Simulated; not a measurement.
# Settings and their price: generalised stacking fault on (112) of a Nb-Li solid solution (54 atoms)

The cell holds 54 atoms: 30 Nb and 24 Li. Its edges and angles: a = 8.820 Å, b = 4.801 Å, c = 25.266 Å, α = 90.0°, β = 84.4°, γ = 90.0°. It derives from Nb and Li. Bcc Nb lattice (a = 3.3949 Å, the value set for the mixture), cell with z along [112], 3 x 1 x 3 periods; the third cell vector is tilted by 0.833 of 1/2<111> (its sense, twinning or antitwinning, isn't checked) and lengthened by 0.2 Å, so the cell holds one fault; displaced by a Gaussian of 0.01 Å; 24 of 54 Nb sites given to Li at random (lattice constant by Vegard's rule between Nb and Li).

Geometry: as built.

Reference run: Kohn-Sham DFT, PBE, PAW (set soft_2), plane waves, cutoff 420 eV, k-mesh 2×4×1, fermi-dirac smearing of 0.1 eV.

- r.m.s. force component: 0.4759 eV/Å
- pressure: -10.26 GPa
- spacing of highest filled and lowest empty level: 0.0117 eV
- SCF cycles: 9
- time: 3.9 min on 4 threads of Intel Xeon Platinum 8259CL at 2.50GHz (Skylake/Cascade Lake), shared host

Q: Estimate how much each variant changes the results, and its time and memory.
- cutoff 250 eV
- spin polarised
- accuracy high
- support functions medium
- functional BLYP
- cutoff 300 eV
- Γ point alone

Differences are against the plane-wave reference (Kohn-Sham DFT, PBE, PAW (set soft_2), plane waves), whose r.m.s. force component is 0.476 eV/Å. Energies are set beside the reference only for runs with its functional, potentials and electron count. The program adds a Pulay correction for the finite basis to its stress, so pressure follows the cutoff otherwise than in a code without one. Times are for 4 threads of Intel Xeon Platinum 8259CL at 2.50GHz (Skylake/Cascade Lake), shared host. The reference's time includes Bader charges, the DOS and grids, which some other runs skip.

```tsv
run	Δ force, r.m.s. (meV/Å)	share of r.m.s. force (%)	Δ energy (meV/atom)	Δ pressure (GPa)	cycles	time	host memory (GiB)
reference	-	-	-	-	9	3.9 min	4.6
cutoff 250 eV	19.7	4.15	195	-0.179	9	31 s	2.5
spin polarised §	0.015	0.0032	0	0	46	6.2 min	6.6
accuracy high	0.007	0.0015	0	0	11	68 s	4.7
support functions medium	0.93	0.196	-0.567	0.0152	18	2.7 min	2.1
functional BLYP	78.2	16.4	-	2.47	10	64 s	4.5
cutoff 300 eV	1.12	0.236	19.2	-0.0128	9	37 s	3.0
Γ point alone	630	132	-204	-2.10	10	8.6 s	1.3
```

§ No starting moments were typed, so this run doesn't test for magnetism.

The change to functional BLYP moves the forces by 78 meV/Å r.m.s. (16 %). Left aside, for changing more than the model or being in doubt: spin polarised (0.015 meV/Å). Among numerical settings the force difference runs from 0.007 meV/Å (accuracy high) to 630 meV/Å (Γ point alone). Differences between support functions and plane waves include what basis error the plane-wave run still has. The cell is under 6 Å thick along one periodic direction, so every atom has periodic images of itself close by, which move with it and show among its neighbours and in g(r).

[Logs are printed without paths, hosts, clocks, repeated set-up lines and the standing remarks that a program may print on its own settings, such as how far it seeks lower states.]

[Hosts, paths, dates, database ids (printed as entryN), source tags and the programs' standing remarks are cut or masked in the printed files.]
